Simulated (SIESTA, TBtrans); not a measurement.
# Green-function transport: 1 layer of graphene between Cu(111) leads, 2.1 Å off each face, first of a series, part 2 of 2

Aim: the trend of the conductance over a series that starts from 1 layer of graphene between Cu(111) leads, 2.1 Å off each face. The current runs along the third cell vector; the first and last atoms are layers of the leads.

SIESTA 5.4.2 and TBtrans 5.4.2; PBE, numerical atomic orbitals (DZP), PseudoDojo norm-conserving files converted to PSML; Green functions with half-infinite leads (the session's first sound run).

So far, transmission at the Fermi level: step 4 (transmission at zero bias, 15 atoms, case layers 1) 0.323; step 6 (18 atoms, case layers 2) 0.0244. Also open channels of the lead: step 4 0.802.

In doubt: a PseudoDojo file used here is known to give poor structures and forces (steps 4, 6, 8, 9, 10, 11, 12), which bears on pressures, cells, forces and phonons.

## Step 8: T(E) at 0 V, 19 atoms, case layers 3

This step: PBE, numerical atomic orbitals (DZP), PseudoDojo norm-conserving files converted to PSML; Hamiltonian of the periodic cell between leads' self-energies (TBtrans 5.4.2).

The input, TBT.fdf:

```
TS.Voltage 0 eV
TBT.HS DEV.TSHS
%block TBT.k
  20 0 0 0.0
  0 20 0 0.0
  0 0 1 0.0
%endblock TBT.k
%block TBT.Contour.line
  from -1.02 eV to 1.02 eV
  delta 0.04 eV
  method mid-rule
%endblock TBT.Contour.line
TBT.T.Bulk true
TBT.DOS.Gf true
TBT.T.Eig 0
TBT.Elecs.Eta 0.0001 eV
%include DEV.fdf
```

The run is started by

```sh
> OMP_NUM_THREADS=1 mpirun -n 4 tbtrans TBT.fdf > s2.tbt0.out
```

It took 55 s on 4 MPI ranks of Arm Neoverse V2, shared host; peak memory 0.2 GiB.

One spin. Table of transmission by energy, zero at the Fermi level:

energy (eV), transmission and a bar:
```
   -1.000    0.00047 #
   -0.960    0.00048 #
   -0.880    0.00052 #
   -0.840    0.00053 #
   -0.800    0.00054 #
   -0.720    0.00080 ###
   -0.680    0.00085 ####
   -0.640    0.00091 ####
   -0.560    0.00107 #####
   -0.520    0.00118 ######
   -0.440    0.00162 #########
   -0.400    0.00173 ##########
   -0.360    0.00176 ##########
   -0.280    0.00153 ########
   -0.240    0.00132 #######
   -0.200    0.00111 #####
   -0.120    0.00078 ###
   -0.080    0.00066 ##
   -0.040    0.00060 ##
    0.000    0.00055 #
    0.040    0.00050 #
    0.080    0.00045 #
    0.120    0.00042 
    0.200    0.00037 
    0.240    0.00036 
    0.280    0.00035 
    0.360    0.00036 
    0.400    0.00037 
    0.440    0.00039 
    0.520    0.00046 #
    0.560    0.00051 #
    0.640    0.00095 ####
    0.680    0.00110 #####
    0.720    0.00124 ######
    0.800    0.00164 #########
    0.840    0.00192 ###########
    0.880    0.00228 ##############
    0.960    0.00342 ######################
    1.000    0.00453 ##############################
```

The conductance is 5.5e-4 G0, 0.0017 times that of the case layers 1. The thermopower is positive, since T(E) falls through the Fermi level. Per area that is a resistance of 1.34 Ω µm².

## Step 9: The junction at zero bias, 22 atoms, case layers 4

This step: PBE, numerical atomic orbitals (DZP), PseudoDojo norm-conserving files converted to PSML; periodic run of the junction (SIESTA 5.4.2).

System of this step: 4 layers of graphene between Cu(111) leads, 2.1 Å off each face. The cell holds 22 atoms: 14 Cu and 8 C. Its edges and angles: a = 2.574 Å, b = 2.574 Å, c = 41.510 Å, α = 90.0°, β = 90.0°, γ = 60.0°. Regions: left electrode layer, 3 atoms (3 Cu); scattering region, 16 atoms (8 Cu and 8 C); right electrode layer, 3 atoms (3 Cu). The structure's axis is c.

Changed here: layers 4.

The input, DEV.fdf:

```
SystemLabel DEV
NumberOfAtoms 22
NumberOfSpecies 2
%block ChemicalSpeciesLabel
  1 29 Cu
  2 6 C
%endblock ChemicalSpeciesLabel
LatticeConstant 1.0 Ang
%block LatticeVectors
  2.573869 0.000000 0.000000
  1.286934 2.229036 0.000000
  0.000000 0.000000 41.510215
%endblock LatticeVectors
AtomicCoordinatesFormat Ang
%block AtomicCoordinatesAndAtomicSpecies
  0.000000 0.000000 1.050777 1
  1.286934 0.743012 3.152332 1
  2.573869 1.486024 5.253887 1
  0.000000 0.000000 7.355442 1
  1.286934 0.743012 9.456997 1
  2.573869 1.486024 11.558552 1
  2.573869 1.486024 13.658552 2
  0.000000 0.000000 13.658552 2
  1.286934 0.743012 16.988552 2
  2.573869 1.486024 16.988552 2
  2.573869 1.486024 20.318552 2
  0.000000 0.000000 20.318552 2
  1.286934 0.743012 23.648552 2
  2.573869 1.486024 23.648552 2
  1.286934 0.743012 25.748552 1
  2.573869 1.486024 27.850107 1
  0.000000 0.000000 29.951662 1
  1.286934 0.743012 32.053217 1
  2.573869 1.486024 34.154772 1
  0.000000 0.000000 36.256327 1
  1.286934 0.743012 38.357882 1
  2.573869 1.486024 40.459437 1
%endblock AtomicCoordinatesAndAtomicSpecies
XC.Functional GGA
XC.Authors PBE
PAO.BasisSize DZP
PAO.EnergyShift 0.01 Ry
PAO.SplitNorm 0.15
Mesh.Cutoff 300 Ry
ElectronicTemperature 300 K
Spin non-polarized
MaxSCFIterations 200
SCF.MustConverge true
SCF.DM.Tolerance 0.0001
SCF.H.Tolerance 0.001 eV
SCF.Mixer.Method Pulay
SCF.Mixer.Weight 0.05
SCF.Mixer.History 10
WriteMullikenPop 1
%block kgrid.MonkhorstPack
  10 0 0 0.0
  0 10 0 0.0
  0 0 2 0.0
%endblock kgrid.MonkhorstPack
%block TS.Elecs
  Left
  Right
%endblock TS.Elecs
%block TS.Elec.Left
  HS ELEC.TSHS
  DM-init bulk
  chemical-potential Left
  semi-inf-direction -A3
  electrode-position 1
  bulk true
  Eta 0.0001 eV
  Out-of-core true
  tbt.Out-of-core false
%endblock TS.Elec.Left
%block TS.Elec.Right
  HS ELEC.TSHS
  DM-init bulk
  chemical-potential Right
  semi-inf-direction +A3
  electrode-position end -1
  bulk true
  Eta 0.0001 eV
  Out-of-core true
  tbt.Out-of-core false
%endblock TS.Elec.Right
%block TS.ChemPots
  Left
  Right
%endblock TS.ChemPots
%block TS.ChemPot.Left
  mu V/2
  contour.eq
    begin
      C-Left
      T-Left
    end
%endblock TS.ChemPot.Left
%block TS.Contour.C-Left
  part circle
  from -130.0 eV + V/2 to -10 kT + V/2
  points 40
  method g-legendre
%endblock TS.Contour.C-Left
%block TS.Contour.T-Left
  part tail
  from prev to inf
  points 10
  method g-fermi
%endblock TS.Contour.T-Left
%block TS.ChemPot.Right
  mu -V/2
  contour.eq
    begin
      C-Right
      T-Right
    end
%endblock TS.ChemPot.Right
%block TS.Contour.C-Right
  part circle
  from -130.0 eV - V/2 to -10 kT - V/2
  points 40
  method g-legendre
%endblock TS.Contour.C-Right
%block TS.Contour.T-Right
  part tail
  from prev to inf
  points 10
  method g-fermi
%endblock TS.Contour.T-Right
TS.Elecs.Neglect.Principal true
TS.Contours.Eq.Pole 2.5 eV
%block TS.Contours.nEq
  neq
%endblock TS.Contours.nEq
%block TS.Contour.nEq.neq
  part line
  from -|V|/2 - 5 kT to |V|/2 + 5 kT
  delta 0.02 eV
  method mid-rule
%endblock TS.Contour.nEq.neq
Diag.ParallelOverK true
SaveElectrostaticPotential true
DM.UseSaveDM true
SolutionMethod diagon
TS.HS.Save true
```

The run is started by

```sh
> OMP_NUM_THREADS=1 mpirun -n 4 siesta DEV.fdf > s3.scf0.out
```

Wall time 3.1 min (4 MPI ranks); peak memory 0.95 GiB.

Counted from each run's Fermi level, the end layer's on-site energies lie 0.035 eV from those of the bulk electrode, a small step on average. The largest force on an atom between the electrode layers is 1.0 eV/Å, so this geometry lies well off its minimum at this level.

## Step 10: Transmission at zero bias, 22 atoms, case layers 4

This step: PBE, numerical atomic orbitals (DZP), PseudoDojo norm-conserving files converted to PSML; Hamiltonian of the periodic cell between leads' self-energies (TBtrans 5.4.2).

TBT.fdf is that of step 8.

The run is started by

```sh
> OMP_NUM_THREADS=1 mpirun -n 4 tbtrans TBT.fdf > s3.tbt0.out
```

Elapsed: 58 s, on 4 MPI ranks; peak memory 0.22 GiB.

One spin. Transmission against energy, zero at the Fermi level:

| energy (eV) | transmission |
| --- | --- |
| -1.000 | 1.4e-5 |
| -0.920 | 1.4e-5 |
| -0.800 | 1.5e-5 |
| -0.720 | 1.9e-5 |
| -0.600 | 2.7e-5 |
| -0.520 | 4.2e-5 |
| -0.440 | 6.6e-5 |
| -0.320 | 8.4e-5 |
| -0.240 | 7.4e-5 |
| -0.160 | 6.2e-5 |
| -0.040 | 4.9e-5 |
| 0.000 | 4.7e-5 |
| 0.040 | 4.5e-5 |
| 0.160 | 3.9e-5 |
| 0.240 | 3.6e-5 |
| 0.320 | 3.6e-5 |
| 0.440 | 3.6e-5 |
| 0.520 | 3.8e-5 |
| 0.600 | 4.0e-5 |
| 0.720 | 6.0e-5 |
| 0.800 | 8.5e-5 |
| 0.920 | 1.9e-4 |
| 1.000 | 6.8e-4 |

The conductance is 4.7e-5 G0, 1.5e-4 times that of the case layers 1. The thermopower is positive, since T(E) falls through the Fermi level. Per area that is a resistance of 15.7 Ω µm².

## Step 11: Self-consistent junction, 0 V, 23 atoms, case layers 5

This step: PBE, numerical atomic orbitals (DZP), PseudoDojo norm-conserving files converted to PSML; periodic run of the junction (SIESTA 5.4.2).

System of this step: 5 layers of graphene between Cu(111) leads, 2.1 Å off each face. The cell holds 23 atoms: 13 Cu and 10 C. Cell: a = 2.574 Å, b = 2.574 Å, c = 42.739 Å, α = 90.0°, β = 90.0°, γ = 60.0°. Regions: left electrode layer, 3 atoms (3 Cu); scattering region, 17 atoms (7 Cu and 10 C); right electrode layer, 3 atoms (3 Cu). The structure's axis is c.

Changed here: layers 5.

Changes to DEV.fdf since step 9:

```diff
@@ -1,3 +1,3 @@
 SystemLabel DEV
-NumberOfAtoms 22
+NumberOfAtoms 23
 NumberOfSpecies 2
@@ -11,3 +11,3 @@
   1.286934 2.229036 0.000000
-  0.000000 0.000000 41.510215
+  0.000000 0.000000 42.738660
 %endblock LatticeVectors
@@ -29,10 +29,11 @@
   2.573869 1.486024 23.648552 2
-  1.286934 0.743012 25.748552 1
-  2.573869 1.486024 27.850107 1
-  0.000000 0.000000 29.951662 1
-  1.286934 0.743012 32.053217 1
-  2.573869 1.486024 34.154772 1
-  0.000000 0.000000 36.256327 1
-  1.286934 0.743012 38.357882 1
-  2.573869 1.486024 40.459437 1
+  2.573869 1.486024 26.978552 2
+  0.000000 0.000000 26.978552 2
+  2.573869 1.486024 29.078552 1
+  0.000000 0.000000 31.180107 1
+  1.286934 0.743012 33.281662 1
+  2.573869 1.486024 35.383217 1
+  0.000000 0.000000 37.484772 1
+  1.286934 0.743012 39.586327 1
+  2.573869 1.486024 41.687882 1
 %endblock AtomicCoordinatesAndAtomicSpecies
```

The run is started by

```sh
> OMP_NUM_THREADS=1 mpirun -n 4 siesta DEV.fdf > s4.scf0.out
```

Run time: 3.6 min. Hardware: 4 MPI ranks; peak memory 0.96 GiB.

Counted from each run's Fermi level, the end layer's on-site energies lie 0.019 eV from those of the bulk electrode, a small step on average.

## Step 12: Transmission at zero bias, 23 atoms, case layers 5

This step: PBE, numerical atomic orbitals (DZP), PseudoDojo norm-conserving files converted to PSML; Hamiltonian of the periodic cell between leads' self-energies (TBtrans 5.4.2).

TBT.fdf is that of step 10.

The run is started by

```sh
> OMP_NUM_THREADS=1 mpirun -n 4 tbtrans TBT.fdf > s4.tbt0.out
```

It took 58 s on 4 MPI ranks; peak memory 0.24 GiB.

One spin. Table of transmission by energy, zero at the Fermi level:

| energy (eV) | transmission |
| --- | --- |
| -1.000 | 5.2e-7 |
| -0.920 | 5.6e-7 |
| -0.800 | 5.7e-7 |
| -0.720 | 6.1e-7 |
| -0.600 | 6.1e-7 |
| -0.520 | 6.3e-7 |
| -0.440 | 7.6e-7 |
| -0.320 | 7.0e-7 |
| -0.240 | 6.9e-7 |
| -0.160 | 7.5e-7 |
| -0.040 | 8.3e-7 |
| 0.000 | 8.4e-7 |
| 0.040 | 8.5e-7 |
| 0.160 | 9.5e-7 |
| 0.240 | 1.1e-6 |
| 0.320 | 1.3e-6 |
| 0.440 | 1.9e-6 |
| 0.520 | 2.5e-6 |
| 0.600 | 3.7e-6 |
| 0.720 | 7.2e-6 |
| 0.800 | 1.1e-5 |
| 0.920 | 3.7e-5 |
| 1.000 | 7.2e-4 |

The conductance is 8.4e-7 G0, 2.6e-6 times that of the case layers 1. The thermopower is negative, since T(E) rises through the Fermi level. Per area that is a resistance of 881 Ω µm².

## Step 13: Comparing the runs

The runs compared:

| case | conductance (G₀) | thermopower (μV/K) |
| --- | --- | --- |
| layers 1 | 0.3230 | 0.7357 |
| layers 2 | 0.02446 | 4.848 |
| layers 3 | 5.54e-4 | 18.35 |
| layers 4 | 4.72e-5 | 9.764 |
| layers 5 | 8.40e-7 | -3.703 |

The runs together. Transmission against energy, zero at the Fermi level:

| energy (eV) | layers 1 | layers 2 | layers 3 | layers 4 | layers 5 |
| --- | --- | --- | --- | --- | --- |
| -1.000 | 0.274 | 0.0107 | 4.7e-4 | 1.4e-5 | 5.2e-7 |
| -0.920 | 0.275 | 0.0113 | 5.1e-4 | 1.4e-5 | 5.6e-7 |
| -0.840 | 0.278 | 0.0116 | 5.3e-4 | 1.5e-5 | 5.7e-7 |
| -0.760 | 0.274 | 0.0124 | 5.5e-4 | 1.6e-5 | 5.6e-7 |
| -0.680 | 0.277 | 0.0156 | 8.5e-4 | 2.0e-5 | 6.1e-7 |
| -0.600 | 0.279 | 0.0175 | 9.8e-4 | 2.7e-5 | 6.1e-7 |
| -0.520 | 0.280 | 0.0205 | 0.00118 | 4.2e-5 | 6.3e-7 |
| -0.440 | 0.293 | 0.0265 | 0.00162 | 6.6e-5 | 7.6e-7 |
| -0.360 | 0.299 | 0.0304 | 0.00176 | 8.3e-5 | 7.1e-7 |
| -0.280 | 0.327 | 0.0306 | 0.00153 | 8.0e-5 | 6.8e-7 |
| -0.240 | 0.333 | 0.0299 | 0.00132 | 7.4e-5 | 6.9e-7 |
| -0.200 | 0.332 | 0.0291 | 0.00111 | 6.8e-5 | 7.2e-7 |
| -0.120 | 0.328 | 0.0268 | 7.8e-4 | 5.6e-5 | 7.9e-7 |
| -0.040 | 0.324 | 0.0251 | 6.0e-4 | 4.9e-5 | 8.3e-7 |
| 0.000 | 0.323 | 0.0244 | 5.5e-4 | 4.7e-5 | 8.4e-7 |
| 0.040 | 0.322 | 0.0238 | 5.0e-4 | 4.5e-5 | 8.5e-7 |
| 0.120 | 0.320 | 0.0229 | 4.2e-4 | 4.0e-5 | 9.0e-7 |
| 0.200 | 0.320 | 0.0226 | 3.7e-4 | 3.7e-5 | 1.0e-6 |
| 0.280 | 0.321 | 0.0232 | 3.5e-4 | 3.6e-5 | 1.2e-6 |
| 0.360 | 0.322 | 0.0244 | 3.6e-4 | 3.6e-5 | 1.5e-6 |
| 0.440 | 0.325 | 0.0262 | 3.9e-4 | 3.6e-5 | 1.9e-6 |
| 0.520 | 0.330 | 0.0284 | 4.6e-4 | 3.8e-5 | 2.5e-6 |
| 0.600 | 0.340 | 0.0315 | 7.2e-4 | 4.0e-5 | 3.7e-6 |
| 0.680 | 0.357 | 0.0365 | 0.00110 | 5.0e-5 | 5.9e-6 |
| 0.760 | 0.376 | 0.0410 | 0.00142 | 7.1e-5 | 8.9e-6 |
| 0.840 | 0.393 | 0.0446 | 0.00192 | 1.0e-4 | 1.5e-5 |
| 0.920 | 0.409 | 0.0483 | 0.00275 | 1.9e-4 | 3.7e-5 |
| 1.000 | 0.419 | 0.0533 | 0.00453 | 6.8e-4 | 7.2e-4 |

## Step 14: The series

This step: conductance over a series of junctions (SIESTA post-processed).

The members are gathered to read the trend.

The conductance by layers:

| layers | conductance (G0 = 2e²/h, a cell) |
| --- | --- |
| 1.00 | 0.323 |
| 2.00 | 0.0245 |
| 3.00 | 5.5e-4 |
| 4.00 | 4.7e-5 |
| 5.00 | 8.4e-7 |

## Step 15: Outcome

| Item | Value |
| --- | --- |
| conductance, layers 1 | 0.323 G₀ |
| conductance, layers 5 | 8.4e-7 G₀ |

**Reading.** The conductance goes from 0.323 to 8.4e-7 G0 as the number of layers goes from 1 to 5, falling at every step. Past the first member it decays as exp(−βx) with β = 3.33 per layer, though the points scatter about that line. By hand from the second and last members: ln(0.0245 / 8.4e-7) / (5 − 2) = 3.43. In the case layers 1 the junction passes 40 % of what the lead's channels allow. The geometry stands as built, unrelaxed; at zero bias the first case bears forces up to 1.3 eV/Å on atoms away from the electrode layers. The transverse mesh and the energy step were not refined, so the conductance is not shown to be converged. The spacings between layers are typed values. Of the session's 17 records, 5 are not shown: repeated electrode runs and relaxations, cycles of the same form as earlier ones, some side tests of settings, or summaries that rest on unsound runs.

[Logs are printed without paths, hosts, clocks, repeated set-up lines and the standing remarks that a program may print on its own settings, such as how far it seeks lower states.]

[Hosts, paths, dates, database ids (printed as entryN), source tags and the programs' standing remarks are cut or masked in the printed files.]
